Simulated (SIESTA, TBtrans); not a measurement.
# Green-function transport: biphenyldithiolate between adatoms on two Al(111) faces, 3 x 3 cell, first of a series, part 2 of 2

How does the conductance change along a series of junctions, the first being biphenyldithiolate between adatoms on two Al(111) faces, 3 x 3 cell? The current runs along the third cell vector; the first and last atoms are layers of the leads.

SIESTA 5.4.2 and TBtrans 5.4.2; PBE, numerical atomic orbitals (DZP), PseudoDojo norm-conserving files converted to PSML; Green functions with half-infinite leads (the session's first sound run).

So far, conductance (G₀): step 4 (transmission at zero bias, case twist 0°) 0.0160; step 6 (case twist 20°) 0.0105; step 8 (biphenyldithiolate between adatoms on two Al(111) faces, 3 x 3 …) 0.00509.

### 10. Transmission at zero bias, case twist 60°

This step: PBE, numerical atomic orbitals (DZP), PseudoDojo norm-conserving files converted to PSML; Hamiltonian of the periodic cell between leads' self-energies (TBtrans 5.4.2).

Contents of TBT.fdf:

```
TS.Voltage 0 eV
TBT.HS DEV.TSHS
%block TBT.k
  4 0 0 0.0
  0 4 0 0.0
  0 0 1 0.0
%endblock TBT.k
%block TBT.Contour.line
  from -1.02 eV to 1.02 eV
  delta 0.04 eV
  method mid-rule
%endblock TBT.Contour.line
TBT.T.Bulk true
TBT.DOS.Gf true
TBT.T.Eig 3
TBT.Elecs.Eta 0.0001 eV
%include DEV.fdf
```

Started as:

```sh
OMP_NUM_THREADS=1 mpirun -n 4 tbtrans TBT.fdf > s3.tbt0.out
```

Run time: 11 min. Hardware: 4 MPI ranks of Arm Neoverse V1, shared host; peak memory 0.61 GiB.

One spin. The transmission by energy, zero at the Fermi level:

```
energy (eV)  transmission
     -1.000        0.0295
     -0.960        0.0240
     -0.880        0.0168
     -0.840        0.0144
     -0.800        0.0126
     -0.720       0.00957
     -0.680       0.00841
     -0.640       0.00743
     -0.560       0.00585
     -0.520       0.00501
     -0.440       0.00561
     -0.400       0.00464
     -0.360       0.00331
     -0.280       0.00261
     -0.240       0.00245
     -0.200       0.00234
     -0.120       0.00225
     -0.080       0.00323
     -0.040       0.00310
      0.000       0.00179
      0.040       0.00175
      0.080       0.00159
      0.120       0.00161
      0.200       0.00172
      0.240       0.00178
      0.280       0.00181
      0.360       0.00219
      0.400       0.00192
      0.440       0.00177
      0.480       0.00218
      0.520       0.00192
      0.560       0.00178
      0.640       0.00182
      0.680       0.00186
      0.720       0.00190
      0.800       0.00204
      0.840       0.00208
      0.880       0.00208
      0.960       0.00221
      1.000       0.00229
```

The conductance is 0.00215 G0, 0.14 times that of the case twist 0°. That is a thermal mean; T at the Fermi level itself gives 0.00179 G0. At the Fermi level one eigenchannel carries it, with T = 0.0018 (means over the transverse mesh).

### 11. The junction at zero bias, case twist 75°

This step: PBE, numerical atomic orbitals (DZP), PseudoDojo norm-conserving files converted to PSML; periodic run of the junction (SIESTA 5.4.2).

System of this step: biphenyldithiolate between adatoms on two Al(111) faces, 3 x 3 cell. The cell holds 96 atoms: 74 Al, 2 S, 12 C and 8 H. Its edges and angles: a = 8.570 Å, b = 8.570 Å, c = 33.296 Å, α = 90.0°, β = 90.0°, γ = 60.0°. Regions: left electrode layer, 27 atoms (27 Al); scattering region, 42 atoms (20 Al, 2 S, 12 C and 8 H); right electrode layer, 27 atoms (27 Al). The structure's axis is c.

Changed here: twist 75°.

Contents of DEV.fdf:

```
SystemLabel DEV
NumberOfAtoms 96
NumberOfSpecies 4
%block ChemicalSpeciesLabel
  1 13 Al
  2 16 S
  3 6 C
  4 1 H
%endblock ChemicalSpeciesLabel
LatticeConstant 1.0 Ang
%block LatticeVectors
  8.570134 0.000000 0.000000
  4.285067 7.421954 0.000000
  0.000000 0.000000 33.296239
%endblock LatticeVectors
AtomicCoordinatesFormat Ang
%block AtomicCoordinatesAndAtomicSpecies
  0.000000 0.000000 1.166248 1
  1.428356 2.473985 1.166248 1
  2.856711 4.947969 1.166248 1
  2.856711 0.000000 1.166248 1
  4.285067 2.473985 1.166248 1
  5.713423 4.947969 1.166248 1
  5.713423 0.000000 1.166248 1
  7.141778 2.473985 1.166248 1
  8.570134 4.947969 1.166248 1
  1.428356 0.824662 3.498743 1
  2.856711 3.298646 3.498743 1
  4.285067 5.772631 3.498743 1
  4.285067 0.824662 3.498743 1
  5.713423 3.298646 3.498743 1
  7.141778 5.772631 3.498743 1
  7.141778 0.824662 3.498743 1
  8.570134 3.298646 3.498743 1
  9.998490 5.772631 3.498743 1
  2.856711 1.649323 5.831238 1
  4.285067 4.123308 5.831238 1
  5.713423 6.597292 5.831238 1
  5.713423 1.649323 5.831238 1
  7.141778 4.123308 5.831238 1
  8.570134 6.597292 5.831238 1
  8.570134 1.649323 5.831238 1
  9.998490 4.123308 5.831238 1
  11.426846 6.597292 5.831238 1
  4.285067 2.473985 7.930483 1
  5.447564 0.995519 9.071791 2
  5.547082 1.330345 10.815423 3
[... 60 atom lines left out ...]
  5.713423 1.649323 32.129991 1
  7.141778 4.123308 32.129991 1
  8.570134 6.597292 32.129991 1
  8.570134 1.649323 32.129991 1
  9.998490 4.123308 32.129991 1
  11.426846 6.597292 32.129991 1
%endblock AtomicCoordinatesAndAtomicSpecies
XC.Functional GGA
XC.Authors PBE
PAO.BasisSize DZP
PAO.EnergyShift 0.01 Ry
PAO.SplitNorm 0.15
Mesh.Cutoff 250 Ry
ElectronicTemperature 300 K
Spin non-polarized
MaxSCFIterations 200
SCF.MustConverge true
SCF.DM.Tolerance 0.0001
SCF.H.Tolerance 0.001 eV
SCF.Mixer.Method Pulay
SCF.Mixer.Weight 0.05
SCF.Mixer.History 10
WriteMullikenPop 1
%block kgrid.MonkhorstPack
  4 0 0 0.0
  0 4 0 0.0
  0 0 2 0.0
%endblock kgrid.MonkhorstPack
%block TS.Elecs
  Left
  Right
%endblock TS.Elecs
%block TS.Elec.Left
  HS ELEC.TSHS
  chemical-potential Left
  semi-inf-direction -A3
  electrode-position 1
  bulk false
  Eta 0.0001 eV
  Out-of-core true
  tbt.Out-of-core false
%endblock TS.Elec.Left
%block TS.Elec.Right
  HS ELEC.TSHS
  chemical-potential Right
  semi-inf-direction +A3
  electrode-position end -1
  bulk false
  Eta 0.0001 eV
  Out-of-core true
  tbt.Out-of-core false
%endblock TS.Elec.Right
%block TS.ChemPots
  Left
  Right
%endblock TS.ChemPots
%block TS.ChemPot.Left
  mu V/2
  contour.eq
    begin
      C-Left
      T-Left
    end
%endblock TS.ChemPot.Left
%block TS.Contour.C-Left
  part circle
  from -40.0 eV + V/2 to -10 kT + V/2
  points 25
  method g-legendre
%endblock TS.Contour.C-Left
%block TS.Contour.T-Left
  part tail
  from prev to inf
  points 10
  method g-fermi
%endblock TS.Contour.T-Left
%block TS.ChemPot.Right
  mu -V/2
  contour.eq
    begin
      C-Right
      T-Right
    end
%endblock TS.ChemPot.Right
%block TS.Contour.C-Right
  part circle
  from -40.0 eV - V/2 to -10 kT - V/2
  points 25
  method g-legendre
%endblock TS.Contour.C-Right
%block TS.Contour.T-Right
  part tail
  from prev to inf
  points 10
  method g-fermi
%endblock TS.Contour.T-Right
TS.Elecs.Neglect.Principal true
TS.Contours.Eq.Pole 2.5 eV
%block TS.Contours.nEq
  neq
%endblock TS.Contours.nEq
%block TS.Contour.nEq.neq
  part line
  from -|V|/2 - 5 kT to |V|/2 + 5 kT
  delta 0.02 eV
  method mid-rule
%endblock TS.Contour.nEq.neq
SaveElectrostaticPotential true
DM.UseSaveDM true
SolutionMethod diagon
TS.HS.Save true
```

Atom lines that are left out differ too.

Started as:

```sh
OMP_NUM_THREADS=1 mpirun -n 4 siesta DEV.fdf > s4.scf0.out
```

Elapsed: 18 min, on 4 MPI ranks; peak memory 2.4 GiB.

The largest force on an atom between the electrode layers is 1.1 eV/Å, so this geometry lies well off its minimum at this level.

### 12. T(E) at 0 V, case twist 75°

This step: PBE, numerical atomic orbitals (DZP), PseudoDojo norm-conserving files converted to PSML; Hamiltonian of the periodic cell between leads' self-energies (TBtrans 5.4.2).

TBT.fdf is that of step 10.

Started as:

```sh
OMP_NUM_THREADS=1 mpirun -n 4 tbtrans TBT.fdf > s4.tbt0.out
```

Elapsed: 10 min, on 4 MPI ranks; peak memory 0.61 GiB.

One spin. Table of transmission by energy, zero at the Fermi level:

```
energy (eV)  transmission
     -1.000       0.00724
     -0.920       0.00518
     -0.800       0.00354
     -0.720       0.00282
     -0.600       0.00193
     -0.520       0.00153
     -0.440       0.00168
     -0.320        8.5e-4
     -0.240        7.5e-4
     -0.160        7.1e-4
     -0.080       0.00114
     -0.040       0.00101
      0.000        5.6e-4
      0.040        5.7e-4
      0.160        5.4e-4
      0.240        5.9e-4
      0.320        6.7e-4
      0.360        7.2e-4
      0.440        6.1e-4
      0.480        7.2e-4
      0.520        5.9e-4
      0.600        5.8e-4
      0.720        6.3e-4
      0.800        6.9e-4
      0.920        7.4e-4
      1.000        8.0e-4
```

The conductance is 7.0e-4 G0, 0.044 times that of the case twist 0°. That is a thermal mean; T at the Fermi level itself gives 5.6e-4 G0, and T(E) is not smooth near it. The largest eigenchannels at the Fermi level pass 5.5e-4 and 6.6e-6 (means over the transverse mesh).

### 13. The junction at zero bias, case twist 90°

This step: PBE, numerical atomic orbitals (DZP), PseudoDojo norm-conserving files converted to PSML; periodic run of the junction (SIESTA 5.4.2).

Changed here: twist 90°.

Edit DEV.fdf of step 11 so:

```diff
@@ -13,3 +13,3 @@
   4.285067 7.421954 0.000000
-  0.000000 0.000000 33.296239
+  0.000000 0.000000 33.375679
 %endblock LatticeVectors
@@ -45,11 +45,11 @@
   4.285067 2.473985 7.930483 1
-  5.447564 0.995519 9.071791 2
-  5.547082 1.330345 10.815423 3
+  4.005877 0.660695 9.144519 2
+  4.343287 0.880083 10.876653 3
 [... 60 atom lines left out ...]
-  5.713423 1.649323 32.129991 1
-  7.141778 4.123308 32.129991 1
-  8.570134 6.597292 32.129991 1
-  8.570134 1.649323 32.129991 1
-  9.998490 4.123308 32.129991 1
-  11.426846 6.597292 32.129991 1
+  5.713423 1.649323 32.209432 1
+  7.141778 4.123308 32.209432 1
+  8.570134 6.597292 32.209432 1
+  8.570134 1.649323 32.209432 1
+  9.998490 4.123308 32.209432 1
+  11.426846 6.597292 32.209432 1
 %endblock AtomicCoordinatesAndAtomicSpecies
```

Atom lines that are left out differ too.

Started as:

```sh
OMP_NUM_THREADS=1 mpirun -n 4 siesta DEV.fdf > s5.scf0.out
```

Run time: 17 min. Hardware: 4 MPI ranks; peak memory 2.4 GiB.

The largest force on an atom between the electrode layers is 1.1 eV/Å, so this geometry lies well off its minimum at this level.

### 14. Transmission at zero bias, case twist 90°

This step: PBE, numerical atomic orbitals (DZP), PseudoDojo norm-conserving files converted to PSML; Hamiltonian of the periodic cell between leads' self-energies (TBtrans 5.4.2).

TBT.fdf is that of step 12.

Started as:

```sh
OMP_NUM_THREADS=1 mpirun -n 4 tbtrans TBT.fdf > s5.tbt0.out
```

Elapsed: 10 min, on 4 MPI ranks; peak memory 0.61 GiB.

One spin. Transmission against energy, zero at the Fermi level:

| energy (eV) | transmission |
| --- | --- |
| -1.000 | 4.6e-4 |
| -0.920 | 3.9e-4 |
| -0.800 | 3.3e-4 |
| -0.720 | 3.0e-4 |
| -0.600 | 2.3e-4 |
| -0.520 | 1.9e-4 |
| -0.440 | 2.7e-4 |
| -0.320 | 1.1e-4 |
| -0.240 | 1.1e-4 |
| -0.160 | 1.2e-4 |
| -0.080 | 2.3e-4 |
| -0.040 | 2.0e-4 |
| 0.000 | 1.1e-4 |
| 0.040 | 1.0e-4 |
| 0.160 | 1.2e-4 |
| 0.240 | 1.3e-4 |
| 0.320 | 1.7e-4 |
| 0.360 | 1.8e-4 |
| 0.440 | 1.5e-4 |
| 0.520 | 1.2e-4 |
| 0.600 | 1.3e-4 |
| 0.720 | 1.5e-4 |
| 0.800 | 1.6e-4 |
| 0.920 | 1.8e-4 |
| 1.000 | 2.0e-4 |

The conductance is 1.4e-4 G0, 0.0085 times that of the case twist 0°. That is a thermal mean; T at the Fermi level itself gives 1.1e-4 G0, and T(E) is not smooth near it. The largest eigenchannels at the Fermi level pass 6.0e-5, 4.0e-5 and 5.7e-6 (means over the transverse mesh).

### 15. The series together

Results by setting:

| case | conductance (G₀) |
| --- | --- |
| twist 0° | 0.01595 |
| twist 20° | 0.01054 |
| twist 40° | 0.005088 |
| twist 60° | 0.002155 |
| twist 75° | 7.01e-4 |
| twist 90° | 1.35e-4 |

The runs together. The transmission by energy, zero at the Fermi level:

```csv
energy (eV),twist 0°,twist 20°,twist 40°,twist 60°,twist 75°,twist 90°
-1.000,0.170,0.151,0.0865,0.0295,0.00724,4.6e-4
-0.920,0.116,0.0976,0.0555,0.0199,0.00518,3.9e-4
-0.800,0.0752,0.0591,0.0333,0.0126,0.00354,3.3e-4
-0.680,0.0542,0.0395,0.0217,0.00841,0.00253,2.8e-4
-0.600,0.0421,0.0298,0.0161,0.00630,0.00193,2.3e-4
-0.520,0.0316,0.0227,0.0127,0.00501,0.00153,1.9e-4
-0.400,0.0624,0.0353,0.0143,0.00464,0.00140,2.0e-4
-0.280,0.0153,0.0115,0.00652,0.00261,7.9e-4,1.1e-4
-0.200,0.0138,0.0102,0.00578,0.00234,7.3e-4,1.1e-4
-0.120,0.0133,0.00952,0.00540,0.00225,7.3e-4,1.3e-4
-0.040,0.0180,0.0122,0.00666,0.00310,0.00101,2.0e-4
0.000,0.0110,0.00771,0.00426,0.00179,5.6e-4,1.1e-4
0.040,0.0266,0.0155,0.00472,0.00175,5.7e-4,1.0e-4
0.120,0.00979,0.00693,0.00389,0.00161,5.3e-4,1.1e-4
0.200,0.00980,0.00702,0.00407,0.00172,5.7e-4,1.3e-4
0.280,0.0102,0.00735,0.00427,0.00181,6.1e-4,1.4e-4
0.400,0.0114,0.00821,0.00465,0.00192,6.5e-4,1.6e-4
0.480,0.0145,0.0113,0.00577,0.00218,7.2e-4,1.3e-4
0.520,0.0110,0.00846,0.00487,0.00192,5.9e-4,1.2e-4
0.600,0.0104,0.00772,0.00437,0.00179,5.8e-4,1.3e-4
0.680,0.0109,0.00808,0.00453,0.00186,6.2e-4,1.4e-4
0.800,0.0125,0.00913,0.00500,0.00204,6.9e-4,1.6e-4
0.920,0.0140,0.00993,0.00526,0.00214,7.4e-4,1.8e-4
1.000,0.0155,0.0109,0.00569,0.00229,8.0e-4,2.0e-4
```

### 16. Trend over the series

This step: conductance over a series of junctions (SIESTA post-processed).

The members are gathered to read the trend.

Table of conductance by twist:

| twist (°) | conductance (G0 = 2e²/h, a cell) |
| --- | --- |
| 0.0 | 0.0160 |
| 20.0 | 0.0105 |
| 40.0 | 0.00509 |
| 60.0 | 0.00215 |
| 75.0 | 7.0e-4 |
| 90.0 | 1.4e-4 |

### 17. Summary of results

| Item | Value |
| --- | --- |
| conductance, twist 0° | 0.0160 G₀ |
| conductance, twist 90° | 1.4e-4 G₀ |

In words: The conductance goes from 0.0160 to 1.4e-4 G0 as the twist goes from 0 to 90 deg, falling at every step. The geometry stands as built, unrelaxed; at zero bias the first case bears forces up to 1.1 eV/Å on atoms away from the electrode layers. Semilocal functionals misplace molecular levels, as a rule towards the Fermi level. The lower face lies in the electrode layer itself, so the junction's own Hamiltonian is kept there and the leads enter by their self-energies alone. In the case twist 0° T(E) doesn't run one way near the Fermi level; it lies from 0.010 to 0.027 within 0.08 eV. The transverse mesh and the energy step were not refined, so the conductance is not shown to be converged. Of the session's 22 records, 8 are not shown: repeated electrode runs and relaxations, cycles of the same form as earlier ones, some side tests of settings, or summaries that rest on unsound runs.

[Logs are printed without paths, hosts, clocks, repeated set-up lines and the standing remarks that a program may print on its own settings, such as how far it seeks lower states.]

[Hosts, paths, dates, database ids (printed as entryN), source tags and the programs' standing remarks are cut or masked in the printed files.]
